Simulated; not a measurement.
# NH3 on Nb(110), ontop start, 2x2 cell: photoemission fingerprints, part 2 of 4

What would XPS and UPS show for NH3 on Nb(110), ontop start, 2x2 cell?

DFT, PBE, plane-wave PAW, default files, scalar-relativistic.

So far, work function, upper face (eV): step 2 (the clean face) 4.48.

## 3. Relaxing the atoms

System of this step: Nb16H3N. The cell holds 20 atoms: 3 H, 1 N and 16 Nb. Cell: a = 6.620 Å, b = 5.733 Å, c = 24.552 Å, α = 90.0°, β = 90.0°, γ = 54.7°. It derives from Nb. How the cell was made: adsorbate; added: NH3; site: ontop; coverage 0.25 monolayer; cell: 2x2; on one face. Regions: ad, 4 atoms (3 H and 1 N); L1, 4 atoms (4 Nb); L2, 4 atoms (4 Nb); L3, 4 atoms (4 Nb); rest, 4 atoms (4 Nb). Vacuum lies along c.

Levels and vacuum steps follow bond lengths, so the atoms are relaxed first. 8 atoms are held to stand for the bulk. A dipole correction cancels the field between unlike faces.

The input, input.yaml:

```yaml
crystal:
  lattice:
    - [6.62, 0.0, 0.0]
    - [3.31, 4.6810468915, 0.0]
    - [0.0, 0.0, 24.5515703372]
  atoms:
    - { symbol: H, position: [0.143617187, 0.0, 0.694520558] }
    - { symbol: H, position: [0.845138777, 0.173038215, 0.694520558] }
    - { symbol: H, position: [0.018079485, 0.826961785, 0.694520558] }
    - { symbol: "N", position: [0.000891383, 0.0, 0.679042933] }
    - { symbol: Nb, position: [0.0, 0.0, 0.59147216] }
    - { symbol: Nb, position: [0.5, 0.0, 0.59147216] }
    - { symbol: Nb, position: [0.0, 0.5, 0.59147216] }
    - { symbol: Nb, position: [0.5, 0.5, 0.59147216] }
    - { symbol: Nb, position: [0.75, 0.5, 0.496141254] }
    - { symbol: Nb, position: [0.25, 0.5, 0.496141254] }
    - { symbol: Nb, position: [0.75, 0.0, 0.496141254] }
    - { symbol: Nb, position: [0.25, 0.0, 0.496141254] }
    - { symbol: Nb, position: [0.0, 0.0, 0.400810348] }
    - { symbol: Nb, position: [0.5, 0.0, 0.400810348] }
    - { symbol: Nb, position: [0.0, 0.5, 0.400810348] }
    - { symbol: Nb, position: [0.5, 0.5, 0.400810348] }
    - { symbol: Nb, position: [0.75, 0.5, 0.305479442] }
    - { symbol: Nb, position: [0.25, 0.5, 0.305479442] }
    - { symbol: Nb, position: [0.75, 0.0, 0.305479442] }
    - { symbol: Nb, position: [0.25, 0.0, 0.305479442] }
kpoints:
  mp_grid: { grid: [6, 6, 1] }
scf:
  occupations: { method: fermi_dirac, width: 0.05 }
  n_extra_bands: 16
hamiltonian:
  xc: pbe
  pseudopotentials: { kind: paw }
output:
  forces: true
  write_potential: true
  volumetric_format: []
efield:
  axis: 3
  dipole_correction: true
relax:
  f_tol: 0.03
  max_steps: 45
  constraints: [{ sites: [12, 13, 14, 15, 16, 17, 18, 19] }]
```

The run is started by

```
$ dft run input.yaml --threads 4 --pin off --max-ram 20480MiB --backend cpu --events-out ev --progress --plain --runs-dir out
```

Numbers of over 12 decimals in the logs are rounded to 6 here.

Output:

```text
[...]
Crystal: 20 atoms, lattice volume = 760.817 Å³
Basis set: ecut = 420 eV, 14875 PW (Γ), exchange–correlation on 90×80×360 points (8 copies of the dense FFT grid, shifted against one another)
Bands: 124, of which v1, the nominal top of the filled ones, is band 108 counted from 1 (107 counted from 0)
Symmetry: 1 space group operations
[...]
k-points: 20 of 36 (time reversal used)
[...]
SCF iter   1: F=—  HF=-73261.797270 eV  |F-HF|=—  |Δ(HF+E_count)|=         —  Δρ=8.57e-3  dr2=1.16e1  ethr=1.77e-3  p=0.324 e·Å  D=7.71e-2 V/Å  ΔV_dip=-1.89 eV  dr2_dipole=3.75e0  V_vac-E_F(+/−)=3.06/4.95 eV  ⟨swp⟩=11.4  Hψ=11223  notcnv=0  defer=1
[...]
SCF iter   6: F=-73261.473430 eV  HF=-73261.473433 eV  |F-HF|=3.73e-6  |Δ(HF+E_count)|=   6.58e-6  Δρ=3.13e-5  dr2=1.28e-5  ethr=1.04e-8  p=0.295 e·Å  D=7.03e-2 V/Å  ΔV_dip=-1.73 eV  dr2_dipole=6.12e-7  V_vac-E_F(+/−)=2.81/4.53 eV  ⟨swp⟩=13.4  Hψ=25087  notcnv=0
WARN: efield: at this solve's end the planar-averaged density reaches 1.04e-5 e/Å³ inside the ramp window [0.9093, 0.0907] (bound 1e-5 e/Å³), and -2.30e-6 e/Å³ on another of its planes; by the running means of the window's planes the mean density over a ramp is at most 1.04e-5 e/Å³, which is held to the bound (the quickstart, § The vacuum guard, A window that rings); the window's nearer edge stands 5.27 Å from this s [...]
SCF 1 converged in 6 iterations: F = -73261.473430 eV  dr2 = 1.28e-5
[...]
relax step   1: F+E_penalty+E_count = -73261.47342956 eV  Δ(F+E_penalty+E_count) = +0.000e0 eV  max|allowed force component| = 1.484e0 eV/Å  Δτ_max = 0.0000 Å  (6 SCF iters, dr2 threshold 2.25e-5 eV, accepted)
[...]
SCF iter   6: F=-73261.810907 eV  HF=-73261.810905 eV  |F-HF|=2.73e-6  |Δ(HF+E_count)|=   6.25e-5  Δρ=4.35e-5  dr2=1.76e-5  ethr=4.63e-8  p=0.352 e·Å  D=8.37e-2 V/Å  ΔV_dip=-2.06 eV  dr2_dipole=8.85e-7  V_vac-E_F(+/−)=2.49/4.55 eV  ⟨swp⟩=13.7  Hψ=24751  notcnv=0
[...]
SCF 2 converged in 6 iterations: F = -73261.810907 eV  dr2 = 1.76e-5
[...]
relax step   2: F+E_penalty+E_count = -73261.81090742 eV  Δ(F+E_penalty+E_count) = -3.375e-1 eV  max|allowed force component| = 5.946e-1 eV/Å  Δτ_max = 0.1949 Å  (6 SCF iters, dr2 threshold 1.00e-4 eV, accepted)
[...]
SCF iter   6: F=-73261.886718 eV  HF=-73261.886718 eV  |F-HF|=4.23e-7  |Δ(HF+E_count)|=   9.22e-6  Δρ=2.11e-5  dr2=4.74e-6  ethr=1.02e-8  p=0.341 e·Å  D=8.12e-2 V/Å  ΔV_dip=-1.99 eV  dr2_dipole=1.29e-7  V_vac-E_F(+/−)=2.55/4.55 eV  ⟨swp⟩=14.8  Hψ=26334  notcnv=0
SCF 3 converged in 6 iterations: F = -73261.886718 eV  dr2 = 4.74e-6
relax step   3: F+E_penalty+E_count = -73261.88671842 eV  Δ(F+E_penalty+E_count) = -7.581e-2 eV  max|allowed force component| = 1.806e-1 eV/Å  Δτ_max = 0.1741 Å  (6 SCF iters, dr2 threshold 2.21e-5 eV, accepted)
[...]
relax step   4: F+E_penalty+E_count = -73261.88973708 eV  Δ(F+E_penalty+E_count) = -3.019e-3 eV  max|allowed force component| = 4.525e-2 eV/Å  Δτ_max = 0.0308 Å  (6 SCF iters, dr2 threshold 3.01e-6 eV, accepted)
SCF iter   1: F=—  HF=-73261.892996 eV  |F-HF|=—  |Δ(HF+E_count)|=         —  Δρ=1.54e-3  dr2=9.39e-3  ethr=8.31e-5  p=0.342 e·Å  D=8.14e-2 V/Å  ΔV_dip=-2.00 eV  dr2_dipole=1.61e-5  V_vac-E_F(+/−)=2.55/4.54 eV  ⟨swp⟩=2.4  Hψ=4255  notcnv=0  defer=28
[...]
SCF iter   7: F=-73261.890929 eV  HF=-73261.890929 eV  |F-HF|=1.24e-8  |Δ(HF+E_count)|=   1.16e-7  Δρ=1.28e-6  dr2=1.91e-8  ethr=4.63e-11  p=0.344 e·Å  D=8.18e-2 V/Å  ΔV_dip=-2.01 eV  dr2_dipole=8.88e-12  V_vac-E_F(+/−)=2.54/4.54 eV  ⟨swp⟩=11.9  Hψ=18363  notcnv=0
SCF 5 converged in 7 iterations: F = -73261.890929 eV  dr2 = 1.91e-8
relax step   5: F+E_penalty+E_count = -73261.89092893 eV  Δ(F+E_penalty+E_count) = -1.192e-3 eV  max|allowed force component| = 1.485e-2 eV/Å  Δτ_max = 0.0246 Å  (7 SCF iters, accepted)
NSCF: frozen V_eff on 20 k-points
[...]
SCF converged after 7 iterations
Free energy (F): -73261.890929 eV
[...]
Internal energy: -73261.721877 eV  (E = F + TS)
E sigma→0 (E₀):  -73261.806403 eV
Entropy (-TS):   -0.169052 eV (-8.453 meV/atom)
Fermi energy:    4.934848 eV
Dipole field:    D = 0.081802 V/Å  (p = 0.343938 e·Å, saw-weighted, corrected)
Work function:   Φ+ = 2.5363 eV   Φ− = 4.5445 eV
[...]
--- Forces (eV/Å), atoms counted from 1 ---
  atom   1  H      0.00304108     0.00001736    -0.00166100
  atom   2  H      0.00399964    -0.00180624     0.00183882
  atom   3  H      0.00404572     0.00192610     0.00181786
  atom   4  N     -0.01485177    -0.00013668     0.00638493
  atom   5  Nb    -0.00010022     0.00001283    -0.00351510
  atom   6  Nb    -0.00271919    -0.00003761    -0.00327435
  atom   7  Nb    -0.00116822    -0.00335528     0.00211601
  atom   8  Nb    -0.00112362     0.00330874     0.00210398
  atom   9  Nb     0.00410194     0.00011485    -0.00115045
  atom  10  Nb     0.00409719    -0.00008496    -0.00113168
  atom  11  Nb    -0.00783517     0.00002650    -0.00105279
  atom  12  Nb    -0.00430770     0.00002551    -0.00014237
  atom  13  Nb    -0.00079379     0.00000064    -0.33174285
  atom  14  Nb     0.00617853    -0.00000278    -0.56919592
  atom  15  Nb     0.00512847    -0.00181952    -0.39723387
  atom  16  Nb     0.00513753     0.00181040    -0.39723230
  atom  17  Nb    -0.00099930    -0.05892397     0.40282325
  atom  18  Nb    -0.00100015     0.05892512     0.40282147
  atom  19  Nb    -0.04735566    -0.00000073     0.44637799
  atom  20  Nb     0.04655328    -0.00000116     0.44101299
  max |Σ_I F_I| component: 3.54e-5 eV/Å
--- Band table (eV; the first three rows and the last of 20) ---
  k-point 0: bands = [... 104 lower, 5.1142, 5.1163, 5.1419, 5.2634, 5.4742, 5.5373, 6.3720, 6.4494, ... 12 higher]
  k-point 1: bands = [... 104 lower, 5.0668, 5.0803, 5.2014, 5.2875, 5.2886, 5.3956, 5.7390, 5.7997, ... 12 higher]
  k-point 2: bands = [... 104 lower, 4.8118, 4.8667, 4.9898, 5.0985, 5.1040, 5.1731, 5.2130, 5.3462, ... 12 higher]
  k-point 19: bands = [... 104 lower, 4.5373, 4.5846, 4.6085, 4.6396, 4.6951, 4.7107, 5.0152, 5.1459, ... 12 higher]
--- Relaxed structure (5 steps of the walk, 5 accepted, 0 SCFs on fresh bases) ---
  F+E_penalty+E_count = -73261.89092893 eV   max|allowed force component| = 1.485e-2 eV/Å
  atoms:
    - { symbol: H, position: [0.148150, -5.859315344912759e-5, 0.705701] }
    - { symbol: H, position: [0.840613, 0.177866, 0.705716] }
    - { symbol: H, position: [0.018382, 0.822187, 0.705715] }
    - { symbol: N, position: [0.00268222, -1.014773534698595e-6, 0.691569] }
    - { symbol: Nb, position: [0.000762039, 4.859574200559744e-7, 0.595574] }
    - { symbol: Nb, position: [0.501466, 1.0310416088507613e-6, 0.586199] }
    - { symbol: Nb, position: [0.0011329, 0.499645, 0.586212] }
    - { symbol: Nb, position: [0.500775, 0.500360, 0.586212] }
    - { symbol: Nb, position: [0.752711, 0.495435, 0.495893] }
    - { symbol: Nb, position: [0.248146, 0.504565, 0.495893] }
    - { symbol: Nb, position: [0.748649, -3.018808267889964e-7, 0.496455] }
    - { symbol: Nb, position: [0.252356, -2.7440831222347095e-7, 0.496498] }
    - { symbol: Nb, position: [0.0, 0.0, 0.400810348] }
    - { symbol: Nb, position: [0.5, 0.0, 0.400810348] }
    - { symbol: Nb, position: [0.0, 0.5, 0.400810348] }
    - { symbol: Nb, position: [0.500000, 0.5, 0.400810348] }
    - { symbol: Nb, position: [0.75, 0.5, 0.305479442] }
    - { symbol: Nb, position: [0.25, 0.5, 0.305479442] }
    - { symbol: Nb, position: [0.750000, 0.0, 0.305479442] }
    - { symbol: Nb, position: [0.25, 0.0, 0.305479442] }
```

The job ended after 5.5 min (4 threads of Arm Neoverse V1, shared host; peak memory 2.7 GiB; 22 min of CPU time).

The steps of the relaxation:

| step | energy less that of the first step (eV) | largest force component (eV/Å) |
| --- | --- | --- |
| 1 | 0.0000 | 1.4836 |
| 2 | -0.3375 | 0.5946 |
| 3 | -0.4133 | 0.1806 |
| 4 | -0.4163 | 0.0453 |
| 5 | -0.4175 | 0.0149 |

The atoms that moved most (Å):

```
atom      dx      dy      dz  length
  N4   0.012   0.000   0.308   0.308
  H2  -0.014   0.023   0.275   0.276
  H1   0.030   0.000   0.274   0.276
  H3  -0.014  -0.022   0.275   0.276
 Nb6   0.010   0.000  -0.129   0.130
 Nb7   0.006  -0.002  -0.129   0.129
 Nb8   0.006   0.002  -0.129   0.129
 Nb5   0.005   0.000   0.101   0.101
```

The relaxed structure:

```cif
data_structure
_symmetry_space_group_name_H-M 'P 1'
_symmetry_Int_Tables_number 1
_cell_length_a 6.6200
_cell_length_b 5.7331
_cell_length_c 24.5516
_cell_angle_alpha 90.000
_cell_angle_beta 90.000
_cell_angle_gamma 54.736
_cell_volume 760.82
loop_
_atom_site_label
_atom_site_type_symbol
_atom_site_fract_x
_atom_site_fract_y
_atom_site_fract_z
_atom_site_occupancy
H1 H 0.14815 0.99994 0.70570 1
H2 H 0.84061 0.17787 0.70572 1
H3 H 0.01838 0.82219 0.70572 1
N4 N 0.00268 0.00000 0.69157 1
Nb5 Nb 0.00076 0.00000 0.59557 1
Nb6 Nb 0.50147 0.00000 0.58620 1
Nb7 Nb 0.00113 0.49964 0.58621 1
Nb8 Nb 0.50077 0.50036 0.58621 1
Nb9 Nb 0.75271 0.49544 0.49589 1
Nb10 Nb 0.24815 0.50456 0.49589 1
Nb11 Nb 0.74865 0.00000 0.49646 1
Nb12 Nb 0.25236 0.00000 0.49650 1
Nb13 Nb 0.00000 0.00000 0.40081 1
Nb14 Nb 0.50000 0.00000 0.40081 1
Nb15 Nb 0.00000 0.50000 0.40081 1
Nb16 Nb 0.50000 0.50000 0.40081 1
Nb17 Nb 0.75000 0.50000 0.30548 1
Nb18 Nb 0.25000 0.50000 0.30548 1
Nb19 Nb 0.75000 0.00000 0.30548 1
Nb20 Nb 0.25000 0.00000 0.30548 1
```

This step gave:

```
free energy               : -73261.8909 eV
energy at zero smearing   : -73261.8064 eV
smearing term TS          : 0.1691 eV
Fermi energy              : 4.935 eV
symmetry operations       : 1
work function, upper face : 2.536 eV
work function, lower face : 4.544 eV
```

The relaxation ends 21 meV an atom lower, with a largest force component of 0.015 eV/Å on the free atoms. For the work function, upper face, step 2 gave 4.48 eV; this run, with 20 atoms, gives 2.54 eV (-43 %).

## 4. Bands by layer

The main run: bands along the zone's path, each state's share in the top and middle regions, the DOS and the planar potential. The cell holds 4 small cells, so the bands are unfolded.

The input, input.yaml:

```yaml
crystal:
  lattice:
    - [6.62, 0.0, 0.0]
    - [3.31, 4.6810468915, 0.0]
    - [0.0, 0.0, 24.5515703372]
  atoms:
    - { symbol: H, position: [0.1481497283, -5.85932e-05, 0.7057008051] }
    - { symbol: H, position: [0.8406129146, 0.1778660383, 0.7057157327] }
    - { symbol: H, position: [0.0183822796, 0.8221874225, 0.7057151298] }
    - { symbol: "N", position: [0.0026822211, -1.0148e-06, 0.6915685085] }
    - { symbol: Nb, position: [0.0007620389, 4.86e-07, 0.595574332] }
    - { symbol: Nb, position: [0.5014662077, 1.031e-06, 0.586199046] }
    - { symbol: Nb, position: [0.0011329019, 0.4996445404, 0.5862119783] }
    - { symbol: Nb, position: [0.5007746239, 0.5003595666, 0.5862120879] }
    - { symbol: Nb, position: [0.7527108006, 0.4954351612, 0.4958931915] }
    - { symbol: Nb, position: [0.2481461923, 0.5045646272, 0.4958930588] }
    - { symbol: Nb, position: [0.7486492537, -3.019e-07, 0.4964553111] }
    - { symbol: Nb, position: [0.2523561811, -2.744e-07, 0.4964983692] }
    - { symbol: Nb, position: [0.0, 0.0, 0.400810348] }
    - { symbol: Nb, position: [0.5, 0.0, 0.400810348] }
    - { symbol: Nb, position: [0.0, 0.5, 0.400810348] }
    - { symbol: Nb, position: [0.5, 0.5, 0.400810348] }
    - { symbol: Nb, position: [0.75, 0.5, 0.305479442] }
    - { symbol: Nb, position: [0.25, 0.5, 0.305479442] }
    - { symbol: Nb, position: [0.75, 0.0, 0.305479442] }
    - { symbol: Nb, position: [0.25, 0.0, 0.305479442] }
kpoints:
  mp_grid: { grid: [8, 8, 1] }
scf:
  occupations: { method: fermi_dirac, width: 0.05 }
  n_extra_bands: 22
hamiltonian:
  xc: pbe
  pseudopotentials: { kind: paw }
output:
  forces: true
  write_potential: true
  volumetric_format: []
  dos:
    projected:
      site_lists:
        adsorbate: [0, 1, 2, 3]
        layer_1: [4, 5, 6, 7]
        layer_2: [8, 9, 10, 11]
        layer_3: [12, 13, 14, 15]
        other_layers: [16, 17, 18, 19]
    de: 0.05
    e_range: [-30, 12]
    method: { smearing: { sigma: 0.15, scheme: gaussian } }
  eigenstates:
    kpoints:
      - [0.0, 0.0, 0.0]
      - [-0.125, 0.0, 0.0]
      - [-0.25, 0.0, 0.0]
      - [-0.375, 0.0, 0.0]
      - [0.5, 0.0, 0.0]
      - [0.375, 0.0, 0.0]
      # [... 26 more points ...]
      - [-0.14285714, 0.14285714, 0.0]
      - [-0.07142857, 0.07142857, 0.0]
    e_range: [-8.0, 4.0]
    unfold:
      supercell_matrix: [[2, 0, 0], [0, 2, 0], [0, 0, 1]]
      layers:
        axis: 3
        edges: [0.142557, 0.424732, 0.424832, 0.570945, 0.571045, 0.868637]
efield:
  axis: 3
  dipole_correction: true
```

Output:

```text
[...]
Crystal: 20 atoms, lattice volume = 760.817 Å³
Basis set: ecut = 420 eV, 14875 PW (Γ), exchange–correlation on 90×80×360 points (8 copies of the dense FFT grid, shifted against one another)
Bands: 130, of which v1, the nominal top of the filled ones, is band 108 counted from 1 (107 counted from 0)
Symmetry: 1 space group operations
[...]
k-points: 34 of 64 (time reversal used)
[...]
SCF iter   1: F=—  HF=-73262.184153 eV  |F-HF|=—  |Δ(HF+E_count)|=         —  Δρ=8.63e-3  dr2=1.37e1  ethr=1.77e-3  p=0.339 e·Å  D=8.05e-2 V/Å  ΔV_dip=-1.98 eV  dr2_dipole=4.70e0  V_vac-E_F(+/−)=2.99/4.96 eV  ⟨swp⟩=8.6  Hψ=18895  notcnv=0  defer=43
[...]
SCF iter   9: F=-73261.856459 eV  HF=-73261.856459 eV  |F-HF|=2.17e-9  |Δ(HF+E_count)|=   1.05e-7  Δρ=9.23e-7  dr2=1.05e-8  ethr=4.63e-11  p=0.344 e·Å  D=8.19e-2 V/Å  ΔV_dip=-2.01 eV  dr2_dipole=5.08e-10  V_vac-E_F(+/−)=2.53/4.54 eV  ⟨swp⟩=27.9  Hψ=35690  notcnv=0
[...]
SCF 1 converged in 9 iterations: F = -73261.856459 eV  dr2 = 1.05e-8
[...]
efield: sawtooth ramp at fractional position 0.9556 (kept from the solve that this one continues, or follows in the run), width 0.1000; the density the first Hamiltonian is built on has a dipole p = 0.344 e·Å; the dipole correction subtracts the counter field D = 8.19e-2 V/Å, which shifts the + side's vacuum level by -2.01 eV against the − side's; the planar-averaged density in the ramp window peaks in size at 1.2e-5 e/Å³
[...]
SCF converged after 9 iterations
Free energy (F): -73261.856459 eV
[...]
Internal energy: -73261.674963 eV  (E = F + TS)
E sigma→0 (E₀):  -73261.765711 eV
Entropy (-TS):   -0.181496 eV (-9.075 meV/atom)
Fermi energy:    4.952829 eV
Dipole field:    D = 0.081907 V/Å  (p = 0.344383 e·Å, saw-weighted, corrected)
Work function:   Φ+ = 2.5263 eV   Φ− = 4.5371 eV
[...]
Vacuum region:   at the solve's end the planar-averaged density reaches 1.24e-5 e/Å³ inside the ramp window [0.9149, 0.0963] (bound 1e-5 e/Å³)
[...]
--- Forces (eV/Å), atoms counted from 1 ---
  atom   1  H      0.00407502     0.00001613    -0.00181819
  atom   2  H      0.00491332    -0.00059820     0.00078969
  atom   3  H      0.00495942     0.00071705     0.00076955
  atom   4  N     -0.01692525    -0.00013381     0.00267958
  atom   5  Nb    -0.00024710     0.00001298    -0.00081173
  atom   6  Nb    -0.00307397    -0.00003980    -0.07139593
  atom   7  Nb    -0.00169184    -0.00343651    -0.00094761
  atom   8  Nb    -0.00164415     0.00339337    -0.00095962
  atom   9  Nb     0.00432912     0.00159748     0.02561774
  atom  10  Nb     0.00432865    -0.00156785     0.02563325
  atom  11  Nb    -0.00371052     0.00002703     0.02991625
  atom  12  Nb    -0.00720264     0.00002332     0.03207591
  atom  13  Nb    -0.00002655     0.00000036    -0.37365913
  atom  14  Nb     0.00605891    -0.00000182    -0.54681015
  atom  15  Nb     0.00443205    -0.00233803    -0.41974246
  atom  16  Nb     0.00444108     0.00232981    -0.41973456
  atom  17  Nb    -0.00089828    -0.05422972     0.39940379
  atom  18  Nb    -0.00091334     0.05422839     0.39940516
  atom  19  Nb    -0.04158186    -0.00000392     0.46249468
  atom  20  Nb     0.04037992     0.00000331     0.45704744
  max |Σ_I F_I| component: 4.63e-5 eV/Å
--- Band table (eV; the first three rows and the last of 34) ---
  k-point 0: bands = [... 104 lower, 5.1265, 5.1328, 5.1532, 5.2764, 5.4865, 5.5502, 6.3845, 6.4636, ... 18 higher]
  k-point 1: bands = [... 104 lower, 5.1177, 5.1290, 5.1980, 5.2436, 5.3824, 5.4672, 5.9948, 6.0405, ... 18 higher]
  k-point 2: bands = [... 104 lower, 5.0075, 5.0237, 5.0270, 5.1122, 5.2883, 5.3007, 5.3971, 5.5116, ... 18 higher]
  k-point 33: bands = [... 104 lower, 4.5509, 4.5979, 4.6212, 4.6521, 4.7094, 4.7241, 5.0313, 5.1625, ... 18 higher]
```

Run time: 6.4 min. Hardware: 4 threads; peak memory 4.4 GiB.

This step gave:

- free energy: -73261.8565 eV
- energy at zero smearing: -73261.7657 eV
- smearing term TS: 0.1815 eV
- Fermi energy: 4.953 eV
- share of occupied states in no projected shell: 0.0079 of the occupied states in the window
- DOS at the Fermi level: 22.34 states/eV/cell
- work function, upper face: 2.526 eV
- work function, lower face: 4.537 eV

A(k,E), total over k along the path and E. Zero: Fermi level.

Values in eV⁻¹, 12 rows by 16 columns, each cell a mean:
```
1.61 1.16 1.65 2.27 3.74 2.49 1.76 1.45 1.31 1.75 2.35 2.81 1.92 1.46 1.42 1.85
1.41 1.12 2.65 3.36 4.14 2.42 0.75 1.53 1.12 2.88 3.38 2.16 1.52 2.36 2.38 1.47
1.57 3.34 3.84 3.70 4.50 1.62 1.40 1.73 3.70 3.80 3.86 4.62 2.85 2.02 2.54 1.65
2.09 3.62 2.93 2.29 2.37 2.13 1.64 2.33 3.71 2.72 2.35 3.17 3.41 2.93 3.31 2.10
2.73 1.69 1.29 1.24 0.88 1.73 1.37 2.57 1.51 1.30 1.15 1.26 3.26 3.93 3.59 2.88
2.22 2.10 1.02 0.38 1.61 3.21 2.54 2.20 2.01 0.76 0.44 1.73 2.86 2.75 2.30 2.30
2.17 1.80 1.73 1.68 1.59 1.85 3.19 2.17 1.66 1.79 1.71 1.52 0.73 0.41 0.54 1.95
0.39 0.66 1.17 1.43 0.96 0.31 0.54 0.38 0.81 1.23 1.39 0.88 0.17 0.15 0.15 0.34
0.21 0.24 0.92 0.99 0.62 0.20 0.23 0.21 0.34 0.97 1.01 0.49 0.18 0.16 0.16 0.20
0.20 0.24 0.51 0.90 0.33 0.21 0.19 0.20 0.26 0.62 0.83 0.30 0.20 0.19 0.19 0.19
0.05 0.06 0.09 0.14 0.07 0.05 0.06 0.05 0.06 0.10 0.13 0.07 0.05 0.04 0.04 0.05
0.03 0.03 0.05 0.06 0.04 0.03 0.03 0.03 0.04 0.05 0.06 0.04 0.03 0.03 0.03 0.03
```
Columns: k along the path (Å⁻¹) from 0 to 5.89 (not evenly spaced); rows upwards: E (eV) from -7.7 to 1.71.

(Part 2 of 4 ends here.)

[Logs are printed without paths, hosts, clocks, repeated set-up lines and the standing remarks that a program may print on its own settings, such as how far it seeks lower states.]

[Hosts, paths, dates, database ids (printed as entryN), source tags and the programs' standing remarks are cut or masked in the printed files.]

[Maps of the electrostatic potential energy from the program leave out the sawtooth potential of an applied field or a dipole correction, so their vacuum need not be flat; work functions include it.]
